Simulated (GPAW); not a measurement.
# H2 in line between two Sc chains: current against bias, fitted and tested on a withheld row

System: H2 in line between two Sc chains, 12 Sc and 2 H in the cell. Cell as run: a = 9.000, b = 9.000, c = 34.819 Å, angles 90.0, 90.0, 90.0°, 14 atoms. From the study “The basis that the transmission of H2 in line between two Sc chains needs”.

Method: GPAW LCAO, PAW setups; Landauer transmission from Green's functions with principal layers (ASE), zero bias; GPAW LCAO, PAW setups; Landauer transmission from Green's functions with principal layers (ASE), zero bias (GPAW 26.7.0). Settings shared by all rows: DZP basis, PBE, grid spacing 0.2 Å, smearing width 0.1 eV, energies (-2, 2, 0.05) eV, broadening 0.0001 eV, 1×1×3 SCF mesh, 10 k-points along the leads, period 11.2 Å, temperature 200 K. The geometry was built from estimated bond lengths and not relaxed, so the numbers describe this model structure. The run had no spin polarisation, so a magnetic state, which chains and small molecules with open shells often have, wasn't tested. The currents use the zero-bias T(E) throughout, which holds only while the bias is small against the distance to the nearest feature.

Current through one cell, from the zero-bias transmission. not self-consistent under bias; the bias window is split evenly.

Results; the value marked ? is withheld:

| bias (V) | current (μA) |
| --- | --- |
| 0.1 | 10.0 |
| 0.2 | 20.3 |
| 0.5 | ? |
| 1 | 88.1 |
| 1.5 | 124.5 |
| 2 | 153.4 |

Q: Fit the rows given and predict the current at bias = 0.5 V.

**Law.** With a transmission fixed at zero bias and a window split evenly, the current is odd in the bias: the first term is the conductance and the next ones follow the change of the transmission across the window. In symbols, I = c1 V + c3 V³ + c5 V⁵, with current in μA.

**Fit.** Least squares on 5 rows gives c1 = 94.863, c3 = -6.4826 and c5 = 0.48756.

| bias (V) | computed | fit | computed − fit |
| --- | --- | --- | --- |
| 0.1 | 10.0 | 9.48 | 0.52 |
| 0.2 | 20.3 | 18.92 | 1.38 |
| 1 | 88.1 | 88.87 | -0.77 |
| 1.5 | 124.5 | 124.12 | 0.38 |
| 2 | 153.4 | 153.47 | -0.07 |

In this fit the linear term is a conductance of 1.22 G₀ (G₀ = 77.48 μS).

**Prediction.** At bias = 0.5 V the law predicts 46.64 μA. The computed value is 50.6 μA, 3.96 above the prediction (8.5 % of it). The row lies between fitted rows, so this is an interpolation. The miss is 5.2 times the rms residual of the fit, 0.76.

So the prediction fails: the law follows the fitted rows but not this one.

Cost of the run (GPAW, transmission, PBE, LCAO, Sc6H, 14 atoms, k-mesh 1×1×3, basis dzp, transverse mesh 1×1): 2.6 min of wall time on 1 thread of Arm Neoverse V2, shared host.

[Hosts, paths, dates, database ids (printed as entryN), source tags and the programs' standing remarks are cut or masked in the printed files.]
